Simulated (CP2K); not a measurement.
2-methylimidazole has these distinct N atoms: N3 (bonded to 2 C) and N6 (bonded to 2 C and H).

```xyz
12

C     1.8688    0.0178    0.3657
C     0.3911    0.1252    0.1933
N    -0.4129    0.9598    0.8403
C    -1.6857    0.7080    0.3638
C    -1.6615   -0.2880   -0.5855
N    -0.3294   -0.6517   -0.6840
H     2.1826    0.7499    1.1169
H     2.4082    0.2292   -0.5700
H     2.1735   -0.9826    0.7082
H    -2.5443    1.2606    0.7307
H    -2.4332   -0.7597   -1.1818
H     0.0430   -1.3686   -1.2977
```

Their partial N K spectra (CP2K XAS_TDP, all-electron GAPW, PBEh(45%), aug-cc-pVDZ, TDA, GW2X-corrected core level, no relativity) are given in random order, each times the number of alike atoms.

Gaussian full width 0.5 eV, oscillator strength per eV, alike atoms added, rows of zeros left out:

```tsv
E (eV)	curve 1	curve 2
400.25	0.000	0.009
400.50	0.000	0.059
400.75	0.000	0.091
401.00	0.000	0.035
401.25	0.000	0.003
402.75	0.006	0.001
403.00	0.037	0.004
403.25	0.061	0.005
403.50	0.029	0.003
403.75	0.024	0.005
404.00	0.026	0.004
404.25	0.008	0.002
404.50	0.001	0.003
404.75	0.000	0.003
405.00	0.000	0.001
405.25	0.000	0.002
405.50	0.002	0.007
405.75	0.008	0.010
406.00	0.009	0.013
406.25	0.004	0.023
406.50	0.004	0.032
406.75	0.005	0.022
407.00	0.006	0.014
407.25	0.016	0.015
407.50	0.034	0.021
407.75	0.038	0.012
408.00	0.019	0.004
408.25	0.014	0.005
408.50	0.023	0.007
408.75	0.016	0.003
409.00	0.026	0.002
```

Question: Which curve belongs to which atom?

Curve 1: N6 (bonded to 2 C and H), leading line at 403.21 eV (f = 0.033 an atom), ionisation energy 406.81 eV, term value 3.60 eV. Curve 2: N3 (bonded to 2 C), leading line at 400.70 eV (f = 0.050 an atom), ionisation energy 404.68 eV, term value 3.98 eV. The leading line of an atom is its first one with 35 % of the strongest within 2.5 eV of its lowest line over the strength cut. A line lies at the core ionisation energy, which rises as an atom loses charge to its neighbours or to a π system, less the term value, which is large for a low π* or σ* orbital with weight on that atom.

The run (CP2K, core-level spectrum, PBEh(45%), all-electron, C4H6N2, 12 atoms, basis aug-cc-pVDZ) took 25 s on 2 threads of Arm Neoverse V2, shared host.

[Banner, clock and machine lines of the logs are left out without a mark of their own.]

[Logs are printed without paths, hosts, clocks, repeated set-up lines and the standing remarks that a program may print on its own settings, such as how far it seeks lower states.]

[Hosts, paths, dates, database ids (printed as entryN), source tags and the programs' standing remarks are cut or masked in the printed files.]
